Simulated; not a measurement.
# I(V) of Tc(0001) / 5.0 Å / 5 layers Re(0001) / 4.5 Å / Tc(0001), part 2 of 2

Does scattering inside the middle film matter for Tc(0001) / 5.0 Å / 5 layers Re(0001) / 4.5 Å / Tc(0001)?

unnamed code; plane-wave DFT, PBE, PAW files; density and current solved under bias between two reservoirs (Landauer), atoms on ideal sites; PAW set dft+soft_1.

So far. Step 2 (With a voltage probe of 25 meV): The biased cycles converged, and the potential of a lead differs from one period to the next by at most 65 meV, more than the few hundredths of an eV wanted.

## Step 3: Coherent transport alone

The probe is taken away, which leaves coherent transport: elastic scattering and the film's resonances stay, the loss of phase and energy in the film goes, and states bound in the film are filled by rule, by the side they lie on.

File input.yaml:

```yaml
crystal:
  lattice:
    - [2.74, 0.0, 0.0]
    - [-1.37, 2.3729096064, 0.0]
    - [0.0, 0.0, 80.9302869051]
  atoms:
    - { symbol: Tc, position: [0.3333333333, 0.6666666667, 0.0864941948] }
    - { symbol: Tc, position: [0.6666666667, 0.3333333333, 0.1136657283] }
    - { symbol: Tc, position: [0.3333333333, 0.6666666667, 0.1408372617] }
    - { symbol: Tc, position: [0.6666666667, 0.3333333333, 0.1680087952] }
    - { symbol: Tc, position: [0.3333333333, 0.6666666667, 0.1951803287] }
    - { symbol: Tc, position: [0.6666666667, 0.3333333333, 0.2223518622] }
    - { symbol: Tc, position: [0.3333333333, 0.6666666667, 0.2495233957] }
    - { symbol: Tc, position: [0.6666666667, 0.3333333333, 0.2766949291] }
    - { symbol: Tc, position: [0.3333333333, 0.6666666667, 0.3038664626] }
    - { symbol: Tc, position: [0.6666666667, 0.3333333333, 0.3310379961] }
    - { symbol: Tc, position: [0.3333333333, 0.6666666667, 0.3582095296] }
    - { symbol: Tc, position: [0.6666666667, 0.3333333333, 0.385381063] }
    - { symbol: Re, position: [0.3333333333, 0.6666666667, 0.4471626308] }
    - { symbol: Re, position: [0.6666666667, 0.3333333333, 0.4751258546] }
    - { symbol: Re, position: [0.3333333333, 0.6666666667, 0.5030890784] }
    - { symbol: Re, position: [0.6666666667, 0.3333333333, 0.5310523022] }
    - { symbol: Re, position: [0.3333333333, 0.6666666667, 0.559015526] }
    - { symbol: Tc, position: [0.6666666667, 0.3333333333, 0.614618937] }
    - { symbol: Tc, position: [0.3333333333, 0.6666666667, 0.6417904704] }
    - { symbol: Tc, position: [0.6666666667, 0.3333333333, 0.6689620039] }
    - { symbol: Tc, position: [0.3333333333, 0.6666666667, 0.6961335374] }
    - { symbol: Tc, position: [0.6666666667, 0.3333333333, 0.7233050709] }
    - { symbol: Tc, position: [0.3333333333, 0.6666666667, 0.7504766043] }
    - { symbol: Tc, position: [0.6666666667, 0.3333333333, 0.7776481378] }
    - { symbol: Tc, position: [0.3333333333, 0.6666666667, 0.8048196713] }
    - { symbol: Tc, position: [0.6666666667, 0.3333333333, 0.8319912048] }
    - { symbol: Tc, position: [0.3333333333, 0.6666666667, 0.8591627383] }
    - { symbol: Tc, position: [0.6666666667, 0.3333333333, 0.8863342717] }
    - { symbol: Tc, position: [0.3333333333, 0.6666666667, 0.9135058052] }
kpoints:
  mp_grid: { grid: [8, 8, 1] }
hamiltonian:
  xc: pbe
  pseudopotentials: { kind: paw, paw: { Re: "soft_1/Re.paw" } }
scf:
  occupations: { method: fermi_dirac, width: 0.1 }
  max_iter: 80
output:
  current_voltage:
    leads: [[5, 7], [22, 24]]
    bias: [0.5]
    kmesh: [16, 16]
    de: 0.036
    electrode_ends: [11, 17]
  write_potential: true
  write_density: true
  volumetric_format: npy
```

Command:

```
dft run input.yaml --threads 4 --pin off --max-ram 15360MiB --backend cpu --events-out ev --progress --plain --runs-dir out
```

Numbers of over 12 decimals in the logs are rounded to 6 here.

Output:

```text
[...]
Crystal: 29 atoms, lattice volume = 526.190 Å³
Basis set: ecut = 500 eV, 12979 PW (Γ)
Bands: 261, of which v1, the nominal top of the filled ones, is band 218 counted from 1 (217 counted from 0)
Symmetry: 6 space group operations
[...]
k-points: 10 of 64 (time reversal used)
[...]
SCF iter   1: F=—  HF=-183912.610825 eV  |F-HF|=—  |Δ(HF+E_count)|=         —  Δρ=8.24e-2  dr2=8.71e3  ethr=3.10e-3  ⟨swp⟩=6.6  Hψ=9897  notcnv=0  defer=1
[...]
SCF iter  12: F=-183893.750130 eV  HF=-183893.750130 eV  |F-HF|=1.95e-9  |Δ(HF+E_count)|=   1.06e-8  Δρ=7.86e-7  dr2=6.75e-9  ethr=2.30e-11  ⟨swp⟩=2.9  Hψ=4917  notcnv=0
SCF 1 converged in 12 iterations: F = -183893.750130 eV  dr2 = 6.75e-9
[...]
bias +0 V, iteration  1: dr2 3.33e-1 eV, mean Fermi level 17.0953 eV
bias +0 V, iteration  2: dr2 7.02e-3 eV, mean Fermi level 17.0949 eV
bias +0 V, iteration  3: dr2 2.41e-4 eV, mean Fermi level 17.0966 eV
bias +0 V, iteration  4: dr2 1.28e-5 eV, mean Fermi level 17.0971 eV
bias +0 V, iteration  5: dr2 4.65e-7 eV, mean Fermi level 17.0971 eV
bias +0 V, iteration  6: dr2 3.20e-8 eV, mean Fermi level 17.0972 eV
bias +0.5 V, iteration  1: dr2 1.31e3 eV, mean Fermi level 17.1213 eV
bias +0.5 V, iteration  2: dr2 6.98e1 eV, mean Fermi level 17.1170 eV
bias +0.5 V, iteration  3: dr2 4.11e0 eV, mean Fermi level 17.1202 eV
bias +0.5 V, iteration  4: dr2 4.67e-2 eV, mean Fermi level 17.1213 eV
bias +0.5 V, iteration  5: dr2 1.03e-3 eV, mean Fermi level 17.1213 eV
bias +0.5 V, iteration  6: dr2 1.11e-4 eV, mean Fermi level 17.1213 eV
bias +0.5 V, iteration  7: dr2 3.93e-5 eV, mean Fermi level 17.1213 eV
bias +0.5 V, iteration  8: dr2 4.55e-5 eV, mean Fermi level 17.1213 eV
bias +0.5 V, iteration  9: dr2 2.07e-5 eV, mean Fermi level 17.1213 eV
bias +0.5 V, iteration 10: dr2 4.58e-6 eV, mean Fermi level 17.1213 eV
bias +0.5 V, iteration 11: dr2 1.88e-7 eV, mean Fermi level 17.1213 eV
bias +0.5 V, iteration 12: dr2 3.09e-9 eV, mean Fermi level 17.1213 eV
transmission: 201 of 2010 steps passed
transmission: 402 of 2010 steps passed
[...]
transmission: 2010 of 2010 steps passed
[...]
SCF converged after 12 iterations
Free energy (F): -183893.750130 eV
[...]
Internal energy: -183892.772686 eV  (E = F + TS)
E sigma→0 (E₀):  -183893.261408 eV
Entropy (-TS):   -0.977444 eV (-33.705 meV/atom)
Fermi energy:    17.090341 eV
[...]
--- Band table (eV; the first three rows and the last of 10) ---
  k-point 0: bands = [... 214 lower, 16.0887, 16.0891, 16.0891, 16.1077, 16.1077, 16.1954, 16.1954, 16.1956, ... 39 higher]
  k-point 1: bands = [... 214 lower, 16.2117, 16.2364, 16.2383, 16.2769, 16.2774, 16.3452, 16.3727, 16.3737, ... 39 higher]
  k-point 2: bands = [... 214 lower, 16.6110, 16.6489, 16.6490, 16.8873, 16.8874, 17.0522, 17.1248, 17.1249, ... 39 higher]
  k-point 9: bands = [... 214 lower, 16.9497, 17.0234, 17.0495, 17.0497, 17.2247, 17.2249, 17.5484, 17.5488, ... 39 higher]
--- Current–voltage curve ---
[...]
electrodes : end at 31.19 and 49.74 Å
  density    : 427 bands, filled at a thermal energy of 1.000e-1 eV; current at 300 K
[...]
At 0 V the conductance is 2.8973e-6 S, 4.4562e13 S/m².
  At 0.5 V, more electrons lie in bound states, which couple to no lead and are filled by their side, than have moved since 0 V: before a thin film that holds them the field can be low. See output.current_voltage.electrode_ends.
```

Wall time 15 min (4 threads of Arm Neoverse V1, shared host); peak memory 6.5 GiB; 54 min of CPU time.

Numbers from this step:

* conductance at 0 V: 4.46e13 S/m²
* conductance at 0 V per cell: 0.03739 G₀
* current at 0.5 V: 1.72e-6 A
* voltage drop at 0.5 V: 0.4783 V
* I/V at the lowest positive bias, per cell: 0.04443 G₀

Cell area 6.502 Å². The current through one cell, I by bias:

```
bias (V)  current through one cell, I (μA)
   0.000                                 0
   0.500                              1.72
```

Curves for up to five of the biases; the window between the two Fermi levels is ±V/2. The transmission per spin, zone mean by energy, zero at the mean Fermi level; read off at these points:

```
energy (eV)     0 V   0.5 V
     -0.540       -  0.0348
     -0.504       -  0.0196
     -0.468       -  0.0264
     -0.432       -  0.0268
     -0.396       -  0.0312
     -0.360       -  0.0386
     -0.324       -  0.0303
     -0.288  0.0449  0.0326
     -0.252  0.0366  0.0388
     -0.216  0.0634  0.0361
     -0.180  0.0410  0.0607
     -0.144  0.0404  0.0705
     -0.108  0.0524  0.0324
     -0.072  0.0173  0.0249
     -0.036  0.0340  0.0129
      0.000  0.0230  0.0207
      0.036  0.0875  0.0738
      0.072  0.0896  0.0282
      0.108   0.100  0.0367
      0.144   0.111  0.0753
      0.180  0.0881  0.0581
      0.216  0.0359  0.0675
      0.252  0.0926  0.0525
      0.288   0.116  0.0404
      0.324       -  0.0534
      0.360       -  0.0698
      0.396       -  0.0622
      0.432       -  0.0660
      0.468       -  0.0547
      0.504       -  0.0461
      0.540       -  0.0469
```

The open channels of the leads at 0 V, zone mean by energy, zero at the Fermi level:

```
energy (eV)  channels left  channels right
     -0.288           1.54            1.52
     -0.252           1.56            1.56
     -0.216           1.61            1.61
     -0.180           1.52            1.52
     -0.144           1.56            1.56
     -0.108           1.52            1.52
     -0.072           1.38            1.38
     -0.036           1.38            1.38
      0.000           1.55            1.55
      0.036           1.59            1.59
      0.072           1.45            1.45
      0.108           1.55            1.55
      0.144           1.52            1.52
      0.180           1.41            1.41
      0.216           1.41            1.41
      0.252           1.41            1.41
      0.288           1.45            1.45
```

Hartree potential energy less that at 0 V, planar mean, 0.5 V against z:

```
z (Å)  Hartree potential energy less that at 0 V, planar mean, 0.5 V (eV)
  0.0                                                              0.0248
  2.5                                                               0.146
  5.0                                                               0.258
  7.5                                                               0.274
 10.0                                                               0.274
 12.5                                                               0.274
 15.0                                                               0.272
 17.5                                                               0.270
 20.0                                                               0.268
 22.5                                                               0.266
 25.0                                                               0.258
 27.5                                                               0.252
 30.0                                                               0.244
 32.5                                                               0.180
 35.0                                                             -0.0108
 37.5                                                             -0.0567
 40.0                                                             -0.0885
 42.5                                                              -0.149
 45.0                                                              -0.180
 47.5                                                              -0.199
 50.0                                                              -0.208
 52.5                                                              -0.211
 55.0                                                              -0.215
 57.5                                                              -0.215
 60.0                                                              -0.218
 62.5                                                              -0.221
 65.0                                                              -0.224
 67.5                                                              -0.225
 70.0                                                              -0.226
 72.5                                                              -0.226
 75.0                                                              -0.227
 77.5                                                              -0.141
 80.0                                                             -0.0204
```

The conductance at 0 V is 4.5e13 S/m², 22 % under the 5.7e13 S/m² of the last finished run.

## Step 4: Summary of results

```json
{
  "conductance at 0 V, with the probe": "5.7e13 S/m²",
  "current density at 0.5 V, with the probe": "3.43e13 A/m²",
  "voltage drop at 0.5 V, with the probe": "0.470 V"
}
```

With the voltage probe the junction passes 3.4e13 A/m² at 0.5 V and has a conductance of 5.7e13 S/m² at 0 V. With 0.048 G0 per surface cell the junction is in the tunnelling regime. 93.9 % of the bias falls between the cuts in the two leads at 0.5 V, the rest at the reservoirs. The leads' potential fails to repeat by up to 65 meV, more than the few hundredths of an eV wanted. On every other k-point the current with the probe differs by up to 8.8 % (at 0.5 V), a sign, though no proof, that the mesh serves. On every other k-point the current without the probe differs by up to 41 % (at 0.5 V), so the mesh isn't converged. With the voltage probe the current at 0.5 V is 1.29 times that of coherent transport alone, a difference no larger than the currents' own change on the half mesh. Spin-orbit coupling is left out, which matters for Re. Re(0001) is compressed by 0.75 % in plane to fit Tc(0001), at its own atomic volume.

[Logs are printed without paths, hosts, clocks, repeated set-up lines and the standing remarks that a program may print on its own settings, such as how far it seeks lower states.]

[Hosts, paths, dates, database ids (printed as entryN), source tags and the programs' standing remarks are cut or masked in the printed files.]
